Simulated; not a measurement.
# ScBi (model cell, started as zinc blende): phonon inputs changed

Aim: a phonon run on ScBi (model cell, started as zinc blende) at the usual settings, then tests of other inputs against it.

Main program and level: unnamed code; DFT PBEsol, scalar-relativistic, plane waves, norm-conserving pseudopotentials.

The structure was built from a prototype and need not be the compound's stable phase.

### 1. Set-up

The structure is cubic, space group F-43m (No. 216). The conventional cell has a = 6.639 Å, b = 6.639 Å, c = 6.639 Å, α = 90.00°, β = 90.00°, γ = 90.00°. Sc has 4 Bi at 2.87 Å nearest. Nearest to Bi lie 4 Sc at 2.87 Å. Farther neighbours are not listed.

Structure file:

```cif
data_structure
_symmetry_space_group_name_H-M 'P 1'
_symmetry_Int_Tables_number 1
_cell_length_a 4.6947
_cell_length_b 4.6947
_cell_length_c 4.6947
_cell_angle_alpha 60.000
_cell_angle_beta 60.000
_cell_angle_gamma 60.000
_cell_volume 73.17
loop_
_atom_site_label
_atom_site_type_symbol
_atom_site_fract_x
_atom_site_fract_y
_atom_site_fract_z
_atom_site_occupancy
Sc1 Sc 0.00000 0.00000 0.00000 1
Bi2 Bi 0.25000 0.25000 0.25000 1
```

### 2. Modes at Γ

The cell comes from relaxations at this level that are not shown. The zone centre comes first: it holds the modes that light can see, as far as symmetry allows. The response to a homogeneous field gives the Born charges and the dielectric tensor, and its change with displacement the Raman tensors.

Contents of input.yaml:

```yaml
crystal:
  lattice:
    - [0.0, 3.3196857939, 3.3196857939]
    - [3.3196857939, 0.0, 3.3196857939]
    - [3.3196857939, 3.3196857939, 0.0]
  atoms:
    - { symbol: Sc, position: [0.0, 0.0, 0.0] }
    - { symbol: Bi, position: [0.25, 0.25, 0.25] }
kpoints:
  mp_grid: { grid: [8, 8, 8] }
hamiltonian:
  xc: pbesol
  pseudopotentials: { kind: nc }
scf:
  occupations: { method: fixed }
output:
  eigenvalues: true
phonons:
  method: dfpt
  dielectric: true
  rigid_motions: translations
  raman: true
```

On the command line:

```sh
$ dft run input.yaml --threads 4 --pin off --max-ram 10240MiB --backend cpu --events-out ev --progress --plain --runs-dir out
```

Numbers of over 12 decimals in the logs are rounded to 6 here.

Log:

```text
Engine: dft, aarch64-unknown-linux-gnu
Pseudopotentials: kind: nc
Pseudopotential: Sc, nc, valence charge 11, recommended cutoff 1061.244064 eV (normal), Sc.nc.paw (PseudoDojo's, or run here from an input of PseudoDojo's: the run reads no file of this project's for it)
Pseudopotential: Bi, nc, valence charge 15, recommended cutoff 897.975746 eV (normal), Bi.nc.paw (PseudoDojo's, or run here from an input of PseudoDojo's: the run reads no file of this project's for it)
Functional definition: PBEsol
  exchange = pbesol_x
  correlation = pbesol_c
Crystal: 2 atoms, lattice volume = 73.168 Å³
Basis set: ecut = 1061.244064 eV, 5769 PW (Γ), exchange–correlation on 100×100×100 points (8 copies of the dense FFT grid, shifted against one another)
Bands: 17, of which v1, the nominal top of the filled ones, is band 13 counted from 1 (12 counted from 0)
Symmetry: 24 space group operations
k-points: 95 of 512 (irreducible under 4 space group operations, time reversal used)
Non-local potential: Sc, projectors of the file, l = 0: 2, l = 1: 2, l = 2: 2
Non-local potential: Bi, projectors of the file, l = 0: 2, l = 1: 2, l = 2: 2, l = 3: 2
Initial density: superposition of atomic densities (chi_scale 0.1, normalization cell, long waves kept (reshape's long-wave potential 0.00 eV rms))
Initial wavefunctions: pseudopotential atomic-orbital guess
Functional: x = pbesol(κ = 0.804, μ = 0.123457), c = pbesol(β = 0.046)
SCF iter   1: F=—  HF=-3538.311584 eV  |F-HF|=—  |Δ(HF+E_count)|=         —  Δρ=3.95e-2  dr2=1.27e0  ethr=3.10e-3  ⟨swp⟩=4.0  Hψ=6155  notcnv=0  defer=22
preconditioner: auto → none  [insulator: Δε(μ)=1.090 eV  Ē_g=4.882 eV  n_scr=14 (ndim 8)  ℏωp=12.3 eV  f_vac=0.000  ε∞_Penn≈7.3]
SCF iter   2: F=—  HF=-3538.249456 eV  |F-HF|=—  |Δ(HF+E_count)|=   6.21e-2  Δρ=2.61e-2  dr2=8.96e-1  ethr=3.10e-3  ⟨swp⟩=3.0  Hψ=4285  notcnv=0  defer=59
SCF iter   3: F=—  HF=-3538.038076 eV  |F-HF|=—  |Δ(HF+E_count)|=   2.11e-1  Δρ=1.01e-2  dr2=5.15e-2  ethr=3.10e-3  ⟨swp⟩=3.0  Hψ=2483  notcnv=0  defer=144
SCF iter   4: F=—  HF=-3538.034395 eV  |F-HF|=—  |Δ(HF+E_count)|=   3.68e-3  Δρ=2.79e-3  dr2=5.46e-3  ethr=1.98e-4  ⟨swp⟩=2.1  Hψ=3088  notcnv=0  defer=180
SCF iter   5: F=—  HF=-3538.033746 eV  |F-HF|=—  |Δ(HF+E_count)|=   6.49e-4  Δρ=5.20e-4  dr2=1.16e-4  ethr=2.10e-5  ⟨swp⟩=2.4  Hψ=2156  notcnv=0  defer=188
SCF iter   6: F=—  HF=-3538.033770 eV  |F-HF|=—  |Δ(HF+E_count)|=   2.36e-5  Δρ=1.04e-4  dr2=4.22e-6  ethr=4.46e-7  ⟨swp⟩=2.0  Hψ=2749  notcnv=0  defer=184
SCF iter   7: F=—  HF=-3538.033770 eV  |F-HF|=—  |Δ(HF+E_count)|=   5.16e-7  Δρ=2.16e-5  dr2=5.01e-7  ethr=1.62e-8  ⟨swp⟩=2.0  Hψ=2822  notcnv=0
SCF iter   8: F=—  HF=-3538.033713 eV  |F-HF|=—  |Δ(HF+E_count)|=   5.72e-5  Δρ=4.31e-6  dr2=1.19e-8  ethr=1.93e-9  ⟨swp⟩=2.0  Hψ=1926  notcnv=0
SCF iter   9: F=—  HF=-3538.033713 eV  |F-HF|=—  |Δ(HF+E_count)|=   2.16e-9  Δρ=1.66e-6  dr2=2.50e-9  ethr=4.57e-11  ⟨swp⟩=2.0  Hψ=2759  notcnv=0
SCF iter  10: F=—  HF=-3538.033713 eV  |F-HF|=—  |Δ(HF+E_count)|=  6.27e-10  Δρ=3.30e-7  dr2=1.12e-10  ethr=9.61e-12  ⟨swp⟩=2.9  Hψ=2805  notcnv=0
SCF iter  11: F=-3538.033713 eV  HF=-3538.033713 eV  |F-HF|=1.82e-12  |Δ(HF+E_count)|=  2.68e-11  Δρ=5.93e-8  dr2=2.06e-12  ethr=1.00e-12  ⟨swp⟩=9.3  Hψ=10477  notcnv=0
SCF 1 converged in 11 iterations: F = -3538.033713 eV  dr2 = 2.06e-12
DFPT response loops at Γ: preconditioner auto → none (the input reference at scf.mixing.eps_inf says where Resta's filter doesn't serve); β = 0.50; Broyden in place of MSR1
── the response to a field inside a basis, on 8×8×8 k-points: an SCF that follows is theirs, and a resumed run solves both again ──
Bands: 14, of which v1, the nominal top of the filled ones, is band 13 counted from 1 (12 counted from 0)
k-points: 60
Initial density: handed on by an earlier stage of this run
Initial wavefunctions: pseudopotential atomic-orbital guess (no wavefunctions were taken with the density)
Eigensolver: Dense (60 Hₖ)
SCF iter   1: F=—  HF=-3538.029052 eV  |F-HF|=—  |Δ(HF+E_count)|=         —  Δρ=6.85e-5  dr2=4.34e-7  ethr=1.00e-1
preconditioner: auto → none  [insulator: Δε(μ)=1.331 eV  Ē_g=4.648 eV  n_scr=14 (ndim 8)  ℏωp=12.3 eV  f_vac=0.028  ε∞_Penn≈8.0]
SCF iter   2: F=—  HF=-3538.029052 eV  |F-HF|=—  |Δ(HF+E_count)|=   8.04e-7  Δρ=3.32e-5  dr2=1.35e-7  ethr=1.67e-9
SCF iter   3: F=—  HF=-3538.029053 eV  |F-HF|=—  |Δ(HF+E_count)|=   2.55e-7  Δρ=1.71e-5  dr2=1.23e-7  ethr=5.19e-10
SCF iter   4: F=—  HF=-3538.029053 eV  |F-HF|=—  |Δ(HF+E_count)|=   2.66e-8  Δρ=1.07e-6  dr2=2.99e-10  ethr=4.73e-10
SCF iter   5: F=-3538.029053 eV  HF=-3538.029053 eV  |F-HF|=4.55e-12  |Δ(HF+E_count)|=  5.14e-10  Δρ=1.46e-7  dr2=6.64e-12  ethr=1.15e-12
SCF 1 converged in 5 iterations: F = -3538.029053 eV  dr2 = 6.64e-12
DFPT response loops at Γ: mixed as the last ones told, above
DFPT response loops at Γ: mixed as the last ones told, above
SCF converged after 11 iterations
Free energy (F): -3538.033713 eV
Harris-Foulkes:  -3538.033713 eV  (|F-HF|=1.82e-12)
Internal energy: -3538.033713 eV  (E = F + TS)
E sigma→0 (E₀):  -3538.033713 eV
Fermi energy:    5.916458 eV
--- Per-component energies (eV) ---
  E_band       = -342.027182
  E_kinetic    = 1540.638253
  E_local      = -2879.852548  (includes V_loc(G=0)·N_el)
  E_nonlocal   = -351.611955
  E_hartree    = 955.270130
  E_xc         = -795.227362
  E_vxc        = -561.741146  (∫ρ·V_xc dr)
  E_ewald      = -2007.250231
  E_smearing   = -0.000000  (= −TS)
  E_closure    = 0.000000  (closes the sum)
  Σ components = -3538.033713   (vs F -3538.033713, Δ=0.00e0)
--- Band table (eV; the first three rows and the last of 95) ---
  k-point 0: bands = [... 9 lower, -3.7544, 5.6597, 5.6597, 5.6597, 8.1089, 8.1089, 8.6643, 11.3481]
  k-point 1: bands = [... 9 lower, -3.6843, 5.2775, 5.6900, 5.6900, 8.0754, 8.0754, 9.0664, 10.6857]
  k-point 2: bands = [... 9 lower, -3.5065, 4.5941, 5.7538, 5.7538, 8.0491, 8.0491, 9.1262, 10.2568]
  k-point 94: bands = [... 9 lower, -3.0543, 4.6646, 4.6962, 5.7091, 7.3257, 8.0886, 8.2994, 8.6651]
--- Phonons (Γ-DFPT): 2 representative perturbations + reference, on 95 of 512 k-points (Σ response iterations 7) ---
  k mesh reduced under 4 symmetry operations, with k and −k counted as one. Each operation leaves every solved perturbation unchanged. A smaller set is not considered because the run solves the response to a homogeneous field
  ASR residual: 8.828e-5 → 0.000e0 eV/Å²; symmetrization residual: 1.305e-5 eV/Å²
  ASR residual per site (eV/Å²): 3.29e-5 8.83e-5
  Γ frequencies (cm⁻¹): 0.00 0.00 0.00 188.56 188.56 188.56
  ε∞ (high-frequency dielectric tensor):
       10.383419     0.000000    -0.000000
        0.000000    10.383419     0.000000
       -0.000000     0.000000    10.383419
  ε⁰ (static dielectric tensor: ions relaxed, cell fixed):
       13.959758    -0.000000    -0.000000
       -0.000000    13.959758     0.000000
       -0.000000     0.000000    13.959758
  ε⁰ − ε∞ (ionic part):
        3.576339    -0.000000    -0.000000
       -0.000000     3.576339     0.000000
       -0.000000     0.000000     3.576339
  softest optical mode at Γ: 188.56 cm⁻¹; the repairs (sum rule, projections) moved no ω² at Γ by more than (0.82 cm⁻¹)²
  Born effective charges Z* (e; rows j = field, columns β = displacement):
    site 0:
         2.64484   -0.00000   -0.00000
        -0.00000    2.64484   -0.00000
        -0.00000   -0.00000    2.64484
    site 1:
        -2.64484    0.00000    0.00000
         0.00000   -2.64484    0.00000
         0.00000    0.00000   -2.64484
  Z* charge neutrality: 8.164e-4 e pre-enforcement
  solved inside a basis spanned on kpoints, on 8×8×8 k-points transformed towards the longest dipole: ε∞ is read to err by 3.2e-2, Z* by 1.6e-2 e (field_mesh: kpoints solves on kpoints); Z* is corrected for what the basis lacks
  Raman tensors (in the event stream and the table raman_tensors.tsv): an entry may err by 7.3e-2 Å², one of the second-order susceptibility by 1.4e0 pm/V (basis, points and sum rule); their sum over the sites missed zero by 7.778e-5 Å² ahead of its enforcement
  optical modes at Γ without the LO–TO term, one row a degenerate level:
      ω (cm⁻¹)  modes    IR ((D/Å)²/amu)  static Raman (Å⁴/amu)  depolarisation
        188.56      3            13.0863               124.6134           0.750
  optical modes at Γ + LO–TO along q̂ = [1.0000, 0.0000, 0.0000]:
      ω (cm⁻¹)  modes    IR ((D/Å)²/amu)  static Raman (Å⁴/amu)  depolarisation
        188.56      2             8.7242                83.0756           0.750
        218.63      1             4.3621                 8.2804           0.750
  optical modes at Γ + LO–TO along q̂ = [0.0000, 1.0000, 0.0000]:
      ω (cm⁻¹)  modes    IR ((D/Å)²/amu)  static Raman (Å⁴/amu)  depolarisation
        188.56      2             8.7242                83.0756           0.750
        218.63      1             4.3621                 8.2804           0.750
  optical modes at Γ + LO–TO along q̂ = [0.0000, 0.0000, 1.0000]:
      ω (cm⁻¹)  modes    IR ((D/Å)²/amu)  static Raman (Å⁴/amu)  depolarisation
        188.56      2             8.7242                83.0756           0.750
        218.63      1             4.3621                 8.2804           0.750
```

Elapsed: 3.2 min, on 4 threads of Arm Neoverse V2, shared host; peak memory 2.3 GiB; 13 min of CPU time.

This step gave:

```
gap on the k-mesh                                       : 1.294 eV
volume per atom                                         : 36.58 Å³
sum-rule residual before enforcement                    : 8.83e-5 eV/Å²
miss of the charge sum rule                             : 8.16e-4 e
estimated error of the dielectric tensor                : 0.03211
estimated error of the Born charges                     : 0.01638 e
point group                                             : -43m
highest optical mode at the zone centre (no LO-TO term) : 188.6 cm⁻¹
lowest optical zone-centre mode                         : 188.6 cm⁻¹
mean high-frequency dielectric constant                 : 10.38
largest Born charge (third of the trace)                : 2.645 e
mean static dielectric constant                         : 13.96
top of the zone-centre spectrum with the field          : 218.6 cm⁻¹
```

Without the LO-TO term. Patterns of degenerate modes are one choice out of their space. The modes at Γ (shares of kinetic energy by element, %):

```csv
mode,frequency (cm⁻¹),symmetry,Sc %,Bi %
1,0.0,acoustic,18,82
2,0.0,acoustic,18,82
3,0.0,acoustic,18,82
4,188.6,T2,82,18
5,188.6,T2,82,18
6,188.6,T2,82,18
```

Displacements in mode 5 (188.6 cm⁻¹), the largest set to 1:
```
Sc1  0.00  1.00  0.00
Bi2  0.00 -0.22  0.00
```

Before it was imposed, the acoustic sum rule was missed by 8.8e-5 eV/Å² and the charge sum rule by 8.2e-4 e. Small misses are needed for a sound result but don't prove that mesh and cutoff are converged. The lowest optical mode is real, 189 cm⁻¹.

### 3. Response at finite wavevector

Stability and thermal properties need the whole zone. Linear response on a 4×4×4 q mesh gives force constants as far as a supercell of that size would, and the tensors from the zone-centre run are typed in so that the long-range dipole term is interpolated apart.

input.yaml, the sections that differ from step 2:

```yaml
phonons:
  method: dfpt
  qmesh: [4, 4, 4]
  temperatures: { t_max: 1000, t_step: 50 }
  qpath:
    path:
      - [[0.0, 0.0, 0.0], [-0.5, -0.5, 0.0], [-0.375, -0.375, 0.25]]
      - [[-0.375, 0.0, 0.375], [0.0, 0.0, 0.0], [0.0, 0.0, 0.5], [-0.5, -0.25, 0.25], [-0.5, -0.5, 0.0]]
    npoints: 10
  non_analytic_term:
    high_frequency_dielectric_tensor: [[10.3834, 0.0, 0.0], [0.0, 10.3834, 0.0], [0.0, 0.0, 10.3834]]
    born_effective_charges:
      - { species: Sc, tensor: [[2.6448, 0.0, 0.0], [0.0, 2.6448, 0.0], [0.0, 0.0, 2.6448]] }
      - { species: Bi, tensor: [[-2.6448, 0.0, 0.0], [0.0, -2.6448, 0.0], [0.0, 0.0, -2.6448]] }
    source: "zone-centre run at this cell"
# crystal, kpoints, hamiltonian, scf, output: as in step 2
```

Log:

```text
Warning: phonons: the dynamical matrix that this run interpolates holds no multipole term above the dipole-dipole one, and a site of this crystal is no centre of inversion, so its interpolated transverse optical and acoustic branches and sound speeds can stay off near Gamma, and the density of states and the thermodynamics with them. What a run solves at a wave vector of phonons.qpoints, Gamma apart, where the deck admits one, is free of this, and under fd what a larger phonons.supercell samples
[...]
Crystal: 2 atoms, lattice volume = 73.168 Å³
Basis set: ecut = 1061.244064 eV, 5769 PW (Γ), exchange–correlation on 100×100×100 points (8 copies of the dense FFT grid, shifted against one another)
Bands: 17, of which v1, the nominal top of the filled ones, is band 13 counted from 1 (12 counted from 0)
Symmetry: 24 space group operations
k-points: 29 of 512 (time reversal used)
[...]
SCF iter   1: F=—  HF=-3538.311823 eV  |F-HF|=—  |Δ(HF+E_count)|=         —  Δρ=3.95e-2  dr2=1.28e0  ethr=3.10e-3  ⟨swp⟩=4.1  Hψ=1892  notcnv=0  defer=11
[...]
SCF iter  11: F=-3538.033713 eV  HF=-3538.033713 eV  |F-HF|=9.09e-13  |Δ(HF+E_count)|=  2.82e-11  Δρ=5.94e-8  dr2=2.00e-12  ethr=1.00e-12  ⟨swp⟩=9.2  Hψ=3213  notcnv=0
SCF 1 converged in 11 iterations: F = -3538.033713 eV  dr2 = 2.00e-12
NSCF: frozen V_eff on 29 k-points
[...]
DFPT response loops at q = (0, 0, 0) (fractional): preconditioner auto → none (the input reference at scf.mixing.eps_inf says where Resta's filter doesn't serve); β = 0.50; Broyden in place of MSR1
[...]
SCF converged after 11 iterations
Free energy (F): -3538.033713 eV
[...]
Internal energy: -3538.033713 eV  (E = F + TS)
E sigma→0 (E₀):  -3538.033713 eV
Fermi energy:    5.916458 eV
[...]
--- Band table (eV; the first three rows and the last of 29) ---
  k-point 0: bands = [... 9 lower, -3.7544, 5.6597, 5.6597, 5.6597, 8.1089, 8.1089, 8.6643, 11.3481]
  k-point 1: bands = [... 9 lower, -3.6843, 5.2775, 5.6900, 5.6900, 8.0754, 8.0754, 9.0664, 10.6857]
  k-point 2: bands = [... 9 lower, -3.5065, 4.5941, 5.7538, 5.7538, 8.0491, 8.0491, 9.1262, 10.2568]
  k-point 28: bands = [... 9 lower, -3.0543, 4.6646, 4.6962, 5.7091, 7.3257, 8.0886, 8.2994, 8.6651]
--- Phonons (Γ-DFPT): 2 representative perturbations + reference (Σ response iterations 6) ---
  ASR residual: 9.197e-5 → 0.000e0 eV/Å²; symmetrization residual: 3.406e-6 eV/Å²
  ASR residual per site (eV/Å²): 3.32e-5 9.20e-5
  Γ frequencies (cm⁻¹): 0.00 0.00 0.00 188.56 188.56 188.56
--- Phonons (arbitrary-q DFPT): 8 irreducible q on the 4×4×4 mesh ---
  q = [0.0000, 0.0000, 0.0000] (star 1, of the zone-centre solve; hermiticity 1.41e-6, symmetrization 8.26e-15): -0.00 -0.00 0.00 188.56 188.56 188.56
  q = [0.0000, 0.0000, 0.2500] (star 8, 2 solved perturbations on 288 of 512 k-point pairs; hermiticity 6.25e-7, symmetrization 4.39e-13, the responses' own estimated error 1.0e-4 eV/Å²): 10.27 10.27 54.09 191.38 191.38 217.85
[...]
q = [0.0000, 0.2500, 0.2500] (star 6, 4 solved perturbations in 528 linear systems a pass and spin channel, the states on 164 of 512 k-point pairs; hermiticity 1.25e-6, symmetrization 3.78e-13, the responses' own estimated error 1.0e-4 eV/Å²): 14.63 14.63 61.28 191.12 191.12 215.59
[...]
sum rule: each row above includes the acoustic sum rule's correction from the zone centre's row sums; it moved no ω² by more than (0.45 cm⁻¹)²
  mesh force constants: q→R imaginary residual 2.38e-18; ASR residual 9.197e-5 → 0.000e0 eV/Å²; symmetrization residual 1.998e-15 eV/Å²
  interpolated dispersion: 63 rows × 6 modes
  density of states and harmonic sums: on the 16×16×16 q-mesh, interpolated from the force constants of a 4×4×4 supercell (with the dipole–dipole term of supplied tensors)
  largest difference from the sums on the solved wave vectors: F 2.34e-3 eV, S 3.21e-6 and C_V 5.23e-7 eV/K
  zero-point energy: 0.044194 eV/cell   skipped modes (ω ≤ 0): 16, of them read as no rigid motion or as one in doubt: 13 (4.004e-2 modes/cell left out, lowest -7.13 cm⁻¹)   left out of the sums: 6.80e-3 of the cell's modes: C_V's classical limit lies that fraction below 3 k_B per atom; for a crystal, a wire or a layer, F and S can be off by more, and a phonons.interpolated_qmesh denser along its periods is the remedy for the sampling
```

It took 5.8 min on 4 threads; peak memory 4.3 GiB.

This step gave:

| Item | Value |
| --- | --- |
| sum-rule residual before enforcement | 9.20e-5 eV/Å² |
| lowest frequency on the path | -7.147 cm⁻¹ |
| highest frequency on the path or at a solved wavevector | 218.6 cm⁻¹ |
| lowest mode on the q mesh (acoustic modes at Γ apart) | 10.27 cm⁻¹ |

Frequencies (cm⁻¹) solved at each irreducible wavevector; negative means imaginary. Frequencies by wavevector, by row:

```csv
q in reciprocal lattice units,star,mode 1,mode 2,mode 3,mode 4,mode 5,mode 6
0 0 0,1,0,0,0,188.6,188.6,188.6
0 0 0.25,8,10.3,10.3,54.1,191.4,191.4,217.8
0 0 -0.5,4,15,15,77,194.4,194.4,215
0 0.25 0.25,6,14.6,14.6,61.3,191.1,191.1,215.6
0 0.25 -0.5,24,18.6,27.8,82.7,193.8,194.3,207.8
0 0.25 -0.25,12,15.9,28,75.6,193.2,194.2,209.2
0 -0.5 -0.5,3,20.3,20.3,89.6,193.3,193.3,210.6
0.25 -0.5 -0.25,6,27.5,29.5,89.4,194.4,195.7,201.1
```

Symmetry leaves 8 wavevectors to solve. The lowest mode among them, the acoustic zeros apart, lies at q = (0, 0, 0.25) and is real, 10.3 cm⁻¹. Between them the interpolated path dips to 7i cm⁻¹.

### 4. Test: Anderson mixing at beta 1.5

The change under test: Anderson mixing at beta 1.5. Strong mixing can keep the SCF from settling. Against the base run the input also has no typed dielectric and Born tensors, no q mesh and a cap on SCF iterations.

input.yaml, the sections that differ from step 3:

```yaml
scf:
  occupations: { method: fixed }
  max_iter: 60
  mixing: { algorithm: anderson, beta: 1.5, ndim: 1, preconditioner: none }
phonons:
  method: dfpt
# crystal, kpoints, hamiltonian, output: as in step 3
```

Log:

```text
Error: invalid value for `scf.mixing.beta`: must be finite and in (0, 1]; got 1.5
```

Run time: 0.02 s. Hardware: 4 threads; peak memory 0.053 GiB.

The input was rejected at the start.

The program's message: “Error: invalid value for `scf.mixing.beta`: must be finite and in (0, 1]; got 1.5”

The fault put into the input: mixing far too strong.

[end of part 1 of 2]

[Logs are printed without paths, hosts, clocks, repeated set-up lines and the standing remarks that a program may print on its own settings, such as how far it seeks lower states.]

[Hosts, paths, dates, database ids (printed as entryN), source tags and the programs' standing remarks are cut or masked in the printed files.]
